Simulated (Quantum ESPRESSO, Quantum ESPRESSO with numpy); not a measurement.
# CdTe: band edges, effective masses and transport, part 6 of 6

How do electrons and holes move in CdTe? Find the band edges, their curvature and the transport coefficients against doping.

Quantum ESPRESSO 7.5; DFT PBEsol, scalar-relativistic, plane waves, GBRV ultrasoft pseudopotentials.

So far. Step 6 (Bands along a path): The path shows a direct gap of 0.63 eV (valence top at Γ, conduction bottom at Γ). Step 7 (Effective masses): The refined gap is 0.630 eV, within a few meV of the value on the ground-state mesh. The valence top is threefold here, which spin–orbit coupling would split.

### 8. Transport from the interpolated bands

The bands are interpolated by star functions and summed on a fine mesh. With rigid bands and one relaxation time τ, the Seebeck coefficient is free of τ and the conductivities scale with it.

This step: DFT PBEsol, scalar-relativistic, plane waves, GBRV ultrasoft pseudopotentials (Quantum ESPRESSO with numpy post-processing).

Numbers from this step:

```
hole density-of-states mass at 300 K     : 1.53 m_e, all valleys
electron density-of-states mass at 300 K : 0.0646 m_e, all valleys; rough where light
gap used                                 : 0.6297 eV
```

Rigid bands, constant relaxation time; rows that the mesh does not resolve are left out; x, y and z agree. Transport, by row:

```
T (K)  doping (cm^-3, + holes)  mu - E_VBM (eV)  S x (uV/K)  sigma/tau x (1/(Ω m s))  kappa_e/tau x (W/(m K s))  S² sigma/tau x (W/(m K² s))  R_H, B along z (cm³/C)  Lorenz number (1e-8 V²/K²)  conductivity mass (m_e)  minority/majority carriers  mean S with tau ~ 1/DOS (uV/K)
  300                 -1.00e21            1.864       -38.2                  8.17e19                    5.94e14                      1.19e11                -0.00471                        2.42                    0.345                    2.30e-33                            -6.4
  300                 -3.00e20            1.611       -14.5                  2.76e19                    2.10e14                       5.84e9                 -0.0181                        2.54                    0.306                    1.40e-28                            11.1
  300                 -1.00e20            1.283       -16.7                  1.43e19                    1.04e14                       3.96e9                 -0.0605                        2.44                    0.198                    1.30e-22                               3
  300                 -3.00e19            1.015       -26.4                  6.59e18                    4.79e13                       4.59e9                  -0.208                        2.42                    0.128                    1.40e-17                            -0.4
  300                  1.00e17           0.1592       762.3                  5.06e15                    2.76e10                       2.94e9                    77.8                        1.82                    0.557                     5.10e-8                           708.9
  300                  1.00e18           0.0995         564                  5.06e16                    2.76e11                      1.61e10                    7.77                        1.82                    0.557                    5.10e-10                             511
  300                  3.00e18           0.0708       469.6                  1.52e17                    8.28e11                      3.35e10                    2.58                        1.82                    0.557                    5.60e-11                           417.1
  300                  1.00e19           0.0384       366.7                  5.08e17                    2.77e12                      6.83e10                   0.769                        1.82                    0.555                    4.80e-12                             316
  300                  3.00e19           0.0066       274.3                  1.54e18                    8.40e12                      1.16e11                   0.251                        1.82                     0.55                    4.70e-13                           228.3
  300                  1.00e20          -0.0359       176.8                  5.21e18                    2.92e13                      1.63e11                  0.0711                        1.87                    0.541                    2.70e-14                           141.7
  300                  3.00e20          -0.0949        98.7                  1.56e19                    9.71e13                      1.51e11                  0.0222                        2.08                    0.544                    9.20e-16                            70.6
  300                  1.00e21          -0.2166        48.3                  4.78e19                    3.37e14                      1.12e11                 0.00602                        2.35                    0.589                    2.50e-18                            28.2
  600                 -3.00e20            1.592       -40.4                  2.79e19                    4.90e14                      4.55e10                 -0.0182                        2.93                    0.303                    2.00e-14                            24.7
  600                 -1.00e20            1.274       -34.7                  1.41e19                    2.06e14                      1.70e10                 -0.0613                        2.43                      0.2                    2.90e-11                             5.5
  600                 -3.00e19            1.003       -54.5                  6.41e18                    8.93e13                      1.91e10                  -0.211                        2.32                    0.132                     1.80e-8                            -7.5
  600                 -1.00e19            0.831       -92.5                  2.79e18                    3.60e13                      2.39e10                   -0.64                        2.15                    0.101                     1.50e-6                           -30.4
  600                 -1.00e18           0.6283      -241.4                  3.47e17                    3.92e12                      2.02e10                   -6.38                        1.89                   0.0813                     7.60e-4                          -184.2
  600                 -1.00e17           0.5027      -409.7                  3.92e16                    9.93e11                       6.58e9                   -57.4                        4.22                        -                       0.079                          -369.8
  600                  1.00e17           0.3716       299.1                  8.66e15                    2.73e12                       7.75e8                   -70.6                        52.5                        -                       0.081                          -564.9
  600                  1.00e18           0.2567       636.7                  5.10e16                    9.90e11                      2.07e10                    6.45                        3.23                    0.553                     9.60e-4                            29.5
  600                  3.00e18           0.1997       551.1                  1.52e17                    1.77e12                      4.62e10                    2.27                        1.94                    0.556                     1.10e-4                           410.5
  600                  1.00e19           0.1367       448.6                  5.06e17                    5.44e12                      1.02e11                   0.683                        1.79                    0.556                     9.40e-6                           394.2
  600                  3.00e19           0.0775       354.8                  1.52e18                    1.63e13                      1.91e11                   0.226                        1.79                    0.557                     1.00e-6                           308.9
  600                  1.00e20           0.0071       253.7                  5.05e18                    5.55e13                      3.25e11                  0.0667                        1.83                    0.558                     7.70e-8                           210.8
  600                  3.00e20          -0.0723       167.4                  1.50e19                    1.75e14                      4.19e11                  0.0214                        1.95                    0.565                     5.50e-9                           127.3
  600                  1.00e21           -0.206        92.3                  4.71e19                    6.15e14                      4.02e11                 0.00586                        2.18                    0.598                    1.20e-10                            57.8
  900                 -1.00e20            1.257         -55                  1.38e19                    3.15e14                      4.17e10                 -0.0625                        2.54                    0.204                     2.50e-7                             6.3
  900                 -3.00e19           0.9825       -82.8                  6.12e18                    1.24e14                      4.20e10                  -0.217                        2.25                    0.138                     2.90e-5                           -16.9
  900                 -1.00e19           0.8033      -133.2                  2.58e18                    4.82e13                      4.58e10                  -0.655                        2.08                    0.109                     8.70e-4                             -60
  900                 -3.00e18           0.6647      -208.8                  8.95e17                    1.85e13                      3.90e10                   -2.14                        2.29                   0.0961                       0.017                          -143.1
  900                 -1.00e18           0.5751      -261.9                  3.63e17                    1.53e13                      2.49e10                   -5.36                        4.68                        -                        0.14                          -220.7
  900                 -1.00e17           0.5051      -228.4                  1.77e17                    2.33e13                       9.23e9                   -9.98                        14.7                        -                         0.8                          -290.3
  900                  1.00e17           0.4877      -188.3                  1.52e17                    2.65e13                       5.39e9                   -10.8                        19.4                        -                         0.8                          -308.2
  900                  1.00e18           0.4224       127.6                  1.14e17                    3.46e13                       1.86e9                   -7.44                        33.6                        -                        0.15                          -371.5
  900                  3.00e18           0.3481       458.5                  1.72e17                    2.47e13                      3.63e10                  0.0712                        15.9                    0.502                       0.023                          -392.8
  900                  1.00e19           0.2557       485.2                  4.98e17                    1.57e13                      1.17e11                   0.565                         3.5                    0.567                      0.0021                           -97.9
  900                  3.00e19           0.1688       404.7                  1.47e18                    2.66e13                      2.41e11                    0.21                        2.01                    0.575                     2.30e-4                           244.9
  900                  1.00e20            0.069       304.4                  4.88e18                    8.17e13                      4.52e11                   0.063                        1.86                    0.578                     1.90e-5                           246.1
  900                  3.00e20          -0.0344       215.3                  1.44e19                    2.49e14                      6.69e11                  0.0205                        1.91                    0.585                     1.70e-6                           167.4
  900                  1.00e21          -0.1868       130.1                  4.60e19                    8.60e14                      7.80e11                 0.00566                        2.08                    0.612                     7.20e-8                            85.9
```

Mean of the diagonal. The Seebeck coefficient by p-type doping:

```
p-type doping (cm^-3)  300 K (μV/K)  600 K (μV/K)  900 K (μV/K)
               1.0e17           762           299          -188
               1.0e18           564           637           128
               3.0e18           470           551           458
               1.0e19           367           449           485
               3.0e19           274           355           405
               1.0e20           177           254           304
               3.0e20          98.7           167           215
               1.0e21          48.3          92.3           130
```

The density of states by energy, zero at the valence-band maximum; read off at these points:

```
energy (eV)  density of states (states/eV/cell)
      -1.46                                2.24
      -1.40                                2.20
      -1.20                                2.08
      -1.00                                2.09
      -0.80                                2.05
      -0.60                                1.14
      -0.40                               0.776
      -0.20                               0.493
       0.00                               0.029
       0.20                                   0
       0.40                                   0
       0.60                                   0
       0.80                               0.004
       1.00                               0.009
       1.20                              0.0250
       1.40                              0.0510
       1.60                               0.067
       1.80                               0.297
       2.00                               0.538
```

The hot, lightly doped rows show conduction by both carriers. Its onset is set by the gap, which a semilocal level does not get right.

Settings: bands on 18×18×18 points, 1247 star functions (5 a point), sums on 108×108×108; no shift of the gap.

The thermal density-of-states mass of electrons, 0.065 mₑ, differs from 0.053 mₑ from the curvature and the valley count: the sum on the mesh is rough for so light a band.

### 9. Summary of results

```
gap                                                      : 0.630 eV, direct
valence-band maximum                                     : Γ
conduction-band minimum                                  : Γ
electron masses (mₑ)                                     : 0.0531, 0.0531, 0.0531
hole masses along [100], from the top branch down (mₑ)   : 0.504, 0.504, 0.0539
hole masses along [111], from the top branch down (mₑ)   : 1.09, 1.09, 0.0484
Seebeck coefficient at 300 K, p-type 1e19 cm⁻³ (x, y, z) : 367, 367, 367 µV/K
```

In words: CdTe has a direct gap of 0.63 eV at this level, from Γ to Γ, with conductivity masses of 0.053 mₑ (from the curvature) for electrons and 0.56 mₑ (thermal average) for holes. The conduction valley is nearly isotropic. It turns non-parabolic quickly (1.6 per eV), so the mass rises with filling. The valence top is 3-fold degenerate, so holes have several branches whose masses depend on direction. Spin–orbit coupling, left out here, would split a branch off, which lowers the hole density of states and the p-type Seebeck coefficient. At 1e20 cm⁻³ and 300 K the power factor over τ is larger for holes, by a factor of 41; equal relaxation times are assumed, which favours heavy bands. At low doping and high temperature, carriers excited across this gap cut the Seebeck coefficient and raise the Lorenz number. In a two-band k·p picture mₑ/m* = 1 + E_P/E_g, which gives a Kane energy of 11 eV: the mass scales with the gap, so a level that opens the gap makes the electrons heavier. Between 1e17 and 1e18 cm⁻³ the Seebeck coefficient of holes falls by 198 µV/K, the (k/e) ln 10 = 198 µV/K a decade of a non-degenerate gas. The Lorenz number goes from 1.82 there (1.86 for one parabolic band at constant τ) to 2.35 at 1e21 cm⁻³, near the degenerate limit of 2.44, in 1e-8 V²/K². Semilocal functionals usually give gaps that are too small, and light masses that are too light along with them. Spin–orbit coupling is left out, which can shift and split bands of the heavier elements.

Wall times in the study that this comes from, which may hold more runs than are used here (Quantum ESPRESSO's pw.x, PBEsol, CdTe, 2 atoms, cutoff 40 Ry), all on 4 MPI ranks of Arm Neoverse V1, shared host:

| run | k-mesh | dense mesh | runs | wall time |
| --- | --- | --- | --- | --- |
| SCF | 6×6×6 | – | 2 | 4 to 5.4 s each |
| cell relaxation | 6×6×6 | – | 1 | 19 s |
| states at fixed density | 18×18×18 | 18×18×18 | 1 | 36 s |
| bands at fixed density | – | – | 2 | 10 to 19 s each |

Each time is that of one step. Some steps read the files of earlier runs, which need not all be listed here.

[Launcher and loader lines and one remark on files are left out of these logs.]

[Logs are printed without paths, hosts, clocks, repeated set-up lines and the standing remarks that a program may print on its own settings, such as how far it seeks lower states.]

[Hosts, paths, dates, database ids (printed as entryN), source tags and the programs' standing remarks are cut or masked in the printed files.]
